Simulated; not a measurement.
# Stack of 1T-TiTe2 under H-SiSi-H chair, shifted by two thirds of the diagonal in a perpendicular field, part 3 of 3

Aim: how the stack of 1T-TiTe2 under H-SiSi-H chair, shifted by two thirds of the diagonal screens a field along its normal, and what the field does to its bands. A positive field points along +c.

Plane-wave DFT, LDA, built-in PAW (the session's first sound run).

So far. Step 7 (Atoms held, field 0.2 V/Å): The dipole is 0.161 e·Å, 0.149 e·Å from its value without field. Step 8 (Single point, field 0.3 V/Å): The dipole is 0.236 e·Å, 0.225 e·Å from its value without field.

### Step 9. Response, atoms held

This step: plane-wave DFT, LDA, built-in PAW; response to a field along the normal, atoms held.

The dipoles give the slope, and the difference of two potentials shows where the field is screened.

Numbers from this step:

| Property | Result |
| --- | --- |
| equivalent conductor thickness p/(ε₀AE) | 11.11 Å |
| distance between the outer atoms | 10.12 Å |

The dipole of the cell by applied field:

| applied field (V/Å) | dipole of the cell (e·Å) |
| --- | --- |
| -0.050 | -0.0256 |
| 0.000 | 0.0115 |
| 0.050 | 0.0487 |
| 0.100 | 0.0861 |
| 0.200 | 0.161 |
| 0.300 | 0.236 |

Local field over the applied field, running mean. From the potentials at -0.05 and 0.05 V/Å; running mean over 2.5 Å. Table of local field over applied field by z:

z (Å), local field over applied field and a bar:
```
      4.5      0.997 ##############################
      5.0      0.992 ##############################
      5.5      0.978 #############################
      6.0      0.942 ############################
      6.5      0.863 ##########################
      7.0      0.729 ######################
      7.5      0.560 #################
      8.0      0.387 ###########
      8.5      0.225 #######
      9.0      0.101 ###
      9.5      0.040 #
     10.0      0.021 
     10.5      0.011 
     11.0      0.010 
     11.5      0.014 
     12.0      0.014 
     12.5      0.022 
     13.0      0.049 #
     13.5      0.081 ##
     14.0      0.106 ###
     14.5      0.115 ###
     15.0      0.104 ###
     15.5      0.074 ##
     16.0      0.032 #
     16.5      0.018 
     17.0      0.055 #
     17.5      0.111 ###
     18.0      0.189 #####
     18.5      0.324 ##########
     19.0      0.480 ##############
     19.5      0.619 ##################
     20.0      0.756 #######################
     20.5      0.878 ##########################
     21.0      0.951 #############################
     21.5      0.984 ##############################
     22.0      0.995 ##############################
     22.5      0.998 ##############################
     23.0      1.000 ##############################
     23.5      1.000 ##############################
     24.0      1.000 ##############################
```

Electrons, planar mean, per unit field. Induced electron density against z:

| z (Å) | induced electron density (e/Å³ per V/Å) |
| --- | --- |
| 4.5 | 1.1e-5 |
| 5.0 | 3.5e-5 |
| 5.5 | 1.0e-4 |
| 6.0 | 2.9e-4 |
| 6.5 | 7.5e-4 |
| 7.0 | 0.00171 |
| 7.5 | 0.00301 |
| 8.0 | 0.00310 |
| 8.5 | 0.00107 |
| 9.0 | 5.5e-4 |
| 9.5 | 6.3e-4 |
| 10.0 | -1.6e-4 |
| 10.5 | -5.4e-4 |
| 11.0 | 2.5e-4 |
| 11.5 | 2.1e-4 |
| 12.0 | -3.9e-5 |
| 12.5 | 1.9e-5 |
| 13.0 | -3.7e-4 |
| 13.5 | -9.0e-4 |
| 14.0 | -5.4e-4 |
| 14.5 | 8.0e-5 |
| 15.0 | 7.1e-4 |
| 15.5 | 6.7e-4 |
| 16.0 | 2.0e-4 |
| 16.5 | 6.1e-4 |
| 17.0 | 7.5e-6 |
| 17.5 | -0.00230 |
| 18.0 | -0.00149 |
| 18.5 | 5.0e-5 |
| 19.0 | -0.00210 |
| 19.5 | -0.00301 |
| 20.0 | -0.00166 |
| 20.5 | -6.6e-4 |
| 21.0 | -2.2e-4 |
| 21.5 | -6.8e-5 |
| 22.0 | -2.0e-5 |
| 22.5 | -5.6e-6 |
| 23.0 | -1.5e-6 |
| 23.5 | -4.3e-7 |
| 24.0 | -1.4e-7 |

By hand: between -0.05 and 0.05 V/Å the dipole changes by 0.07433 e·Å, a slope of 0.7433 e·Å²/V. A perfect conductor of thickness t has p = ε₀AEt, so t = 180.95 × 0.7433 / 12.129 = 11.09 Å (e/ε₀ = 180.95 V·Å, A in Å²).

The induced dipole is that of a conductor 11.11 Å thick.

### Step 10. With spin-orbit coupling, k-mesh 12×12×1

This step: plane-wave DFT, PBE, fully relativistic PAW with spin-orbit coupling.

Heavy atoms split their bands by spin-orbit coupling, so this run uses fully relativistic files and two-component states.

The input, input.yaml:

```yaml
crystal:
  lattice:
    - [3.7423369039, 0.0, 0.0]
    - [-1.8711684519, 3.2409588283, 0.0]
    - [0.0, 0.0, 28.1190859421]
  atoms:
    - { symbol: Te, position: [0.6666666667, 0.3333333333, 0.320067303] }
    - { symbol: Ti, position: [0.0, 0.0, 0.3799737653] }
    - { symbol: Te, position: [0.3333333333, 0.6666666667, 0.4397373297] }
    - { symbol: H, position: [0.3333333333, 0.6666666667, 0.5456407453] }
    - { symbol: Si, position: [0.3333333333, 0.6666666667, 0.5992429179] }
    - { symbol: Si, position: [0.0, 0.0, 0.6265330017] }
    - { symbol: H, position: [0.0, 0.0, 0.679932697] }
kpoints:
  mp_grid: { grid: [12, 12, 1] }
  band_path:
    path: [[0, 0, 0], [0.5, 0, 0], [0.33333333, 0.33333333, 0], [0, 0, 0]]
    npoints: 16
hamiltonian:
  xc: pbe
  pseudopotentials: { kind: paw_fr }
magnetization:
  noncollinear: true
  spin_orbit: true
scf:
  occupations: { method: fermi_dirac, width: 0.02585 }
  convergence: { dr2_threshold: 1.0e-09 }
efield:
  axis: 3
  dipole_correction: true
  ramp_position: 0.97
  ramp_width: 0.06
  amplitude: 0
output:
  write_potential: true
  write_density: true
  volumetric_format: npy
```

Launch:

```
dft run input.yaml --threads 4 --pin off --max-ram 6144MiB --backend cpu --events-out ev --progress --plain --runs-dir out
```

Numbers of over 12 decimals in the logs are rounded to 6 here.

What it wrote:

```text
[...]
non-collinear run that drives no moment, with spin-orbit: no starting moment large enough to seed its density (crystal.atoms[].spin), no starting occupations that ask for one, no magnetisation constraint and no magnetic field, so the semilocal B_xc is pinned to zero
Crystal: 7 atoms, lattice volume = 341.050 Å³
Basis set: ecut = 420 eV, 6729 PW (Γ)
Bands: 68, of which v1, the nominal top of the filled ones, is band 54 counted from 1 (53 counted from 0)
Symmetry: 6 space group operations + 6 with time reversal
[...]
k-points: 19 of 144 (time reversal used)
Projection manifold: j_resolved (fully-relativistic pseudo-atomic orbitals)
[...]
SCF iter   1: F=—  HF=-17771.354112 eV  |F-HF|=—  |Δ(HF+E_count)|=         —  Δρ=3.10e-2  dr2=3.87e0  dr2_m=0.00e0 (ungated)  ethr=3.10e-3  |M|=0.00e0 ∫|m|=0.00e0 μB  |m|>n=0.0e0 m-floor=0.0e0 τ_xc=0.0e0  β_m=1.00  p=0.000 e·Å  D=6.74e-7 V/Å  ΔV_dip=-0.00 eV  dr2_dipole=3.45e-3  V_vac-E_F(+/−)=6.24/6.24 eV  ⟨swp⟩=8.1  Hψ=6762  notcnv=0  defer=3
[...]
spin=Noncollinear: LDOS preconditioning applied to the charge; magnetization (m_x, m_y, m_z) channels mix plain (no charge-response kernel on spin).
SCF iter   2: F=—  HF=-17770.742157 eV  |F-HF|=—  |Δ(HF+E_count)|=   6.12e-1  Δρ=1.31e-2  dr2=2.06e0  dr2_m=0.00e0 (ungated)  ethr=3.10e-3  |M|=0.00e0 ∫|m|=0.00e0 μB  |m|>n=0.0e0 m-floor=0.0e0 τ_xc=0.0e0  β_m=0.85  p=-0.017 e·Å  D=-8.80e-3 V/Å  ΔV_dip=0.25 eV  dr2_dipole=3.21e-2  V_vac-E_F(+/−)=4.07/3.82 eV  ⟨swp⟩=4.1  Hψ=2911  notcnv=0  defer=138
[...]
SCF iter  13: F=-17770.251133 eV  HF=-17770.251133 eV  |F-HF|=7.28e-12  |Δ(HF+E_count)|=   1.49e-9  Δρ=1.82e-7  dr2=1.30e-10  dr2_m=0.00e0 (ungated)  ethr=1.85e-12  |M|=0.00e0 ∫|m|=0.00e0 μB  |m|>n=0.0e0 m-floor=0.0e0 τ_xc=0.0e0  p=0.005 e·Å  D=2.82e-3 V/Å  ΔV_dip=-0.08 eV  dr2_dipole=2.30e-11  V_vac-E_F(+/−)=4.79/4.87 eV  ⟨swp⟩=14.6  Hψ=5456  notcnv=0
SCF 1 converged in 13 iterations: F = -17770.251133 eV  dr2 = 1.30e-10
[...]
SCF converged after 13 iterations
Magnetization: |M| = 0.0000 μB,  M = (+0.0000, +0.0000, +0.0000) μB
Absolute magnetization: 0.0000 μB (∫|m|)
  site 0: m = (+0.0000, +0.0000, +0.0000) μB, |m| = 0.0000 μB  (R = 1.13 Å)
  site 1: m = (+0.0000, +0.0000, +0.0000) μB, |m| = 0.0000 μB  (R = 1.13 Å)
  site 2: m = (+0.0000, +0.0000, +0.0000) μB, |m| = 0.0000 μB  (R = 1.13 Å)
  site 3: m = (+0.0000, +0.0000, +0.0000) μB, |m| = 0.0000 μB  (R = 0.62 Å)
  site 4: m = (+0.0000, +0.0000, +0.0000) μB, |m| = 0.0000 μB  (R = 0.62 Å)
  site 5: m = (+0.0000, +0.0000, +0.0000) μB, |m| = 0.0000 μB  (R = 0.62 Å)
  site 6: m = (+0.0000, +0.0000, +0.0000) μB, |m| = 0.0000 μB  (R = 0.62 Å)
Free energy (F): -17770.251133 eV
[...]
Internal energy: -17770.248256 eV  (E = F + TS)
E sigma→0 (E₀):  -17770.249695 eV
Entropy (-TS):   -0.002877 eV (-0.411 meV/atom)
Fermi energy:    0.077453 eV
Dipole field:    D = 0.002829 V/Å  (p = 0.005333 e·Å, saw-weighted, corrected)
Work function:   Φ+ = 4.7949 eV   Φ− = 4.8746 eV
[...]
--- Band table (eV; the first three rows and the last of 19) ---
  k-point 0: bands = [... 50 lower, 0.4935, 0.4935, 0.4955, 0.4955, 0.7030, 0.7030, 0.9097, 0.9097, ... 10 higher]
  k-point 1: bands = [... 50 lower, 0.0014, 0.0060, 0.2815, 0.2821, 0.6001, 0.6052, 1.1655, 1.1782, ... 10 higher]
  k-point 2: bands = [... 50 lower, -0.5448, -0.5448, -0.0908, -0.0905, 0.4837, 0.4866, 1.3703, 1.3761, ... 10 higher]
  k-point 18: bands = [... 50 lower, -1.8350, -1.7800, -1.7736, -1.7241, 1.1104, 1.1105, 1.3290, 1.3318, ... 10 higher]
```

Run time: 65 s. Hardware: 4 threads of Intel Xeon Platinum 8488C (Sapphire Rapids), shared host; peak memory 2.5 GiB.

Numbers from this step:

```
energy at zero smearing        : -17770.2497 eV
work function, upper face      : 4.795 eV
work function, lower face      : 4.875 eV
dipole along the normal        : 0.005333 e·Å
step between the vacuum levels : -0.07962 eV
```

The electronic bands at the labelled points (eV, zero at the Fermi level):

| point | band 51 | band 52 | band 53 | band 54 | band 55 | band 56 | band 57 | band 58 |
| --- | --- | --- | --- | --- | --- | --- | --- | --- |
| Γ | 0.42 | 0.42 | 0.42 | 0.42 | 0.63 | 0.63 | 0.83 | 0.83 |
| halfway | -0.93 | -0.93 | -0.44 | -0.44 | 0.21 | 0.21 | 1.39 | 1.39 |
| M | -1.65 | -1.65 | -0.67 | -0.67 | -0.07 | -0.07 | 1.21 | 1.21 |
| halfway | -1.96 | -1.89 | -1.66 | -1.62 | 0.65 | 0.65 | 1.29 | 1.29 |
| K | -1.91 | -1.86 | -1.85 | -1.80 | 1.03 | 1.03 | 1.25 | 1.25 |
| halfway | -1.49 | -1.48 | -0.78 | -0.77 | 0.59 | 0.59 | 1.19 | 1.20 |
| Γ | 0.42 | 0.42 | 0.42 | 0.42 | 0.63 | 0.63 | 0.83 | 0.83 |

The work function of the upper face is 4.79 eV.

### Step 11. With spin-orbit coupling, k-mesh 12×12×1, field 0.3 V/Å

The same in a field along the normal.

Changes to input.yaml since step 10:

```diff
@@ -15,5 +15,3 @@
   mp_grid: { grid: [12, 12, 1] }
-  band_path:
-    path: [[0, 0, 0], [0.5, 0, 0], [0.33333333, 0.33333333, 0], [0, 0, 0]]
-    npoints: 16
+  band_path: { path: [[0, 0, 0], [0.12, 0, 0]], npoints: 24 }
 hamiltonian:
@@ -30,5 +28,5 @@
   dipole_correction: true
-  ramp_position: 0.97
-  ramp_width: 0.06
-  amplitude: 0
+  ramp_position: 0.9267
+  ramp_width: 0.1086
+  amplitude: 0.3
 output:
```

What it wrote:

```text
[...]
Crystal: 7 atoms, lattice volume = 341.050 Å³
Basis set: ecut = 420 eV, 6729 PW (Γ)
Bands: 68, of which v1, the nominal top of the filled ones, is band 54 counted from 1 (53 counted from 0)
Symmetry: 6 space group operations + 6 with time reversal
[...]
k-points: 19 of 144 (time reversal used)
[...]
k-point 1: bands = [... 50 lower, -0.0801, -0.0702, 0.2062, 0.2075, 0.5209, 0.5301, 1.0791, 1.1023, ... 10 higher]
  k-point 2: bands = [... 50 lower, -0.5329, -0.5329, -0.1688, -0.1685, 0.4062, 0.4122, 1.2857, 1.2975, ... 10 higher]
  k-point 18: bands = [... 50 lower, -1.9388, -1.8829, -1.8380, -1.7895, 1.0380, 1.0380, 1.2523, 1.2550, ... 10 higher]
[key lines of the parts left out:]
SCF converged after 15 iterations
Magnetization: |M| = 0.0000 μB,  M = (+0.0000, +0.0000, +0.0000) μB
Free energy (F): -17770.286205 eV
Fermi energy:    0.014394 eV
Dipole field:    D = 0.121484 V/Å  (p = 0.228968 e·Å, saw-weighted, corrected)
```

The job ended after 62 s (4 threads; peak memory 2.5 GiB; 4.1 min of CPU time).

Numbers from this step:

- energy at zero smearing: -17770.2848 eV
- dipole along the normal: 0.2290 e·Å

The dipole is 0.229 e·Å.

### Step 12. Spin splitting near the zone centre

This step: plane-wave DFT, PBE, fully relativistic PAW with spin-orbit coupling; spin splitting near the zone centre.

Levels that meet at the zone centre are followed outwards; a split that grows in proportion to k gives the Rashba parameter as ΔE/2k.

This step gave:

```
largest split over 2k that stays linear in k : 0.08253 eV Å
```

Groups of levels that meet at the zone centre and whose split, tested at two k, grows in proportion to k or stays under 1 meV; groups that fail this test are left out. Spin splitting, by row:

| level at the first point (eV from the Fermi level) | states | split at k = 0.029 1/A (eV) | split over 2k (eV Å) |
| --- | --- | --- | --- |
| -1.784 | 2 | 0.0048 | 0.08253 |
| 0.0025 | 2 | 1.00e-4 | 0 |
| 0.0364 | 2 | 0 | 0 |
| 1.496 | 2 | 0 | 0 |

### Step 13. A changed input

This step: plane-wave DFT, LDA, built-in PAW.

An input spoilt on purpose, to show how the run answers: it repeats the earlier run at 0.05 V/Å with total_charge to 4, and scf.max_iter set to 60.

input.yaml, the sections that differ from step 11:

```yaml
kpoints:
  mp_grid: { grid: [18, 18, 1] }
  band_path:
    path: [[0, 0, 0], [0.5, 0, 0], [0.33333333, 0.33333333, 0], [0, 0, 0]]
    npoints: 16
hamiltonian:
  xc: lda
scf:
  occupations: { method: fermi_dirac, width: 0.02585 }
  convergence: { dr2_threshold: 1.0e-10 }
  max_iter: 60
efield:
  axis: 3
  dipole_correction: true
  ramp_position: 0.97
  ramp_width: 0.06
  amplitude: 0.05
total_charge: 4
# crystal, output: as in step 11
# magnetization: removed
```

What it wrote:

```text
Error: efield: with total_charge ≠ 0 without external_charges — the saw-weighted dipole of a charged cell depends on the ramp position (the isolated-slab reference a dipole correction restores does not exist for a charged slab), so the field energy is ill-defined under the jellium convention; neutralise the cell or drop the efield: block, which crystal.periodic lets a charged slab do
```

Wall time 0.02 s (4 threads); peak memory 0.043 GiB.

The input was rejected at the start.

The program's message: “Error: efield: with total_charge ≠ 0 without external_charges — the saw-weighted dipole of a charged cell depends on the ramp position (the isolated-slab reference a dipole correction restores does no …”

The fault put into the input: a net charge in a cell with a dipole correction and no gate.

### Step 14. The same run with other settings: accuracy = "high" and crystal.symmetry = {"detect": false}

Another changed input: it repeats the earlier run at 0.05 V/Å with accuracy to high and crystal.symmetry to detect: false.

Changes to input.yaml since step 13:

```diff
@@ -13,2 +13,3 @@
     - { symbol: H, position: [0.0, 0.0, 0.679932697] }
+  symmetry: { detect: false }
 kpoints:
@@ -23,3 +24,2 @@
   convergence: { dr2_threshold: 1.0e-10 }
-  max_iter: 60
 efield:
@@ -34,2 +34,2 @@
   volumetric_format: npy
-total_charge: 4
+accuracy: high
```

What it wrote:

```text
[...]
Crystal: 7 atoms, lattice volume = 341.050 Å³
Basis set: ecut = 420 eV, 6729 PW (Γ)
Bands: 34, of which v1, the nominal top of the filled ones, is band 27 counted from 1 (26 counted from 0)
Symmetry: 1 space group operations
k-points: 164 of 324 (time reversal used)
[...]
SCF iter   1: F=—  HF=-17356.040208 eV  |F-HF|=—  |Δ(HF+E_count)|=         —  Δρ=2.98e-2  dr2=3.85e0  ethr=3.10e-3  p=0.039 e·Å  D=2.09e-2 V/Å  ΔV_dip=-0.59 eV  dr2_dipole=5.42e-3  V_vac-E_F(+/−)=6.89/6.19 eV  ⟨swp⟩=9.2  Hψ=30274  notcnv=0
[...]
SCF iter  14: F=-17354.738970 eV  HF=-17354.738970 eV  |F-HF|=4.37e-11  |Δ(HF+E_count)|=  2.04e-10  Δρ=8.27e-8  dr2=6.79e-11  ethr=1.00e-12  p=0.049 e·Å  D=2.59e-2 V/Å  ΔV_dip=-0.73 eV  dr2_dipole=9.81e-13  V_vac-E_F(+/−)=5.34/4.78 eV  ⟨swp⟩=12.7  Hψ=17273  notcnv=0
SCF 1 converged in 14 iterations: F = -17354.738970 eV  dr2 = 6.79e-11
[...]
SCF converged after 14 iterations
Free energy (F): -17354.738970 eV
[...]
Internal energy: -17354.735457 eV  (E = F + TS)
E sigma→0 (E₀):  -17354.737214 eV
Entropy (-TS):   -0.003513 eV (-0.502 meV/atom)
Fermi energy:    -0.170192 eV
Dipole field:    D = 0.025856 V/Å  (p = 0.048732 e·Å, saw-weighted, corrected)
Work function:   not extracted (applied field tilts the vacuum); planar V_es + V_field profile in the machine report
[...]
--- Band table (eV; the first three rows and the last of 164) ---
  k-point 0: bands = [... 23 lower, -0.1619, -0.1619, 0.1829, 0.1829, 0.3604, 0.9448, 0.9448, 2.3609, ... 3 higher]
  k-point 1: bands = [... 23 lower, -0.4920, -0.2442, -0.0169, 0.0640, 0.3012, 0.9645, 1.0308, 2.5691, ... 3 higher]
  k-point 2: bands = [... 23 lower, -1.0443, -0.6062, -0.4563, -0.1819, 0.2433, 1.0102, 1.1759, 2.6383, ... 3 higher]
  k-point 163: bands = [... 23 lower, -2.0353, -1.8695, -1.7573, -0.9131, -0.3049, 0.9604, 1.2671, 1.8514, ... 3 higher]
```

The job ended after 60 s (4 threads; peak memory 2.2 GiB; 3.9 min of CPU time).

Numbers from this step:

| Quantity | Value |
| --- | --- |
| energy at zero smearing | -17354.7372 eV |
| dipole along the normal | 0.04873 e·Å |

Electronic bands along the path, in eV, zero at the Fermi level:

| point | band 24 | band 25 | band 26 | band 27 | band 28 | band 29 | band 30 | band 31 |
| --- | --- | --- | --- | --- | --- | --- | --- | --- |
| Γ | 0.01 | 0.01 | 0.35 | 0.35 | 0.53 | 1.11 | 1.11 | 2.53 |
| halfway | -1.62 | -0.97 | -0.87 | -0.57 | 0.13 | 1.31 | 1.41 | 2.28 |
| M | -1.87 | -1.70 | -1.59 | -0.74 | -0.13 | 1.13 | 1.44 | 2.02 |
| halfway | -2.51 | -2.26 | -1.88 | -1.76 | 0.57 | 1.21 | 1.33 | 2.39 |
| K | -3.27 | -2.70 | -1.92 | -1.85 | 0.93 | 1.20 | 1.21 | 2.48 |
| halfway | -1.81 | -1.78 | -1.49 | -0.83 | 0.50 | 1.12 | 1.43 | 2.25 |
| Γ | 0.01 | 0.01 | 0.35 | 0.35 | 0.53 | 1.11 | 1.11 | 2.53 |

| quantity | this run | earlier run | difference |
| --- | --- | --- | --- |
| dipole along the normal (e·Å) | 0.04873 | 0.04873 | 2.2e-6 |

The dipole moves by under 0.5 % or 5e-5 e·Å. The run took 14 SCF cycles against 15.

Of the bands kept, 5 cross the Fermi level on this path.

### Step 15. Results

- gap without field: none
- work function, upper face: 4.95 eV
- step between the vacuum levels: -0.172 eV
- equivalent conductor thickness, atoms held: 11.1 Å
- largest split over 2k that stays linear in k at 0.3 V/Å: 0.0825 eV Å

**Reading.** The induced dipole equals that of a perfect conductor 11.11 Å thick, while the outer atoms lie 10.12 Å apart. The two faces differ: the vacuum level above lies 0.17 eV lower than the one below. There is no gap over 0.03 eV, with or without the field. The main runs have no spin polarisation; a magnetic state could lie lower and would change these results. The field series itself is without spin-orbit coupling.

[Logs are printed without paths, hosts, clocks, repeated set-up lines and the standing remarks that a program may print on its own settings, such as how far it seeks lower states.]

[Hosts, paths, dates, database ids (printed as entryN), source tags and the programs' standing remarks are cut or masked in the printed files.]

[Maps of the electrostatic potential energy from the program leave out the sawtooth potential of an applied field or a dipole correction, so their vacuum need not be flat; planar profiles and work functions include it.]
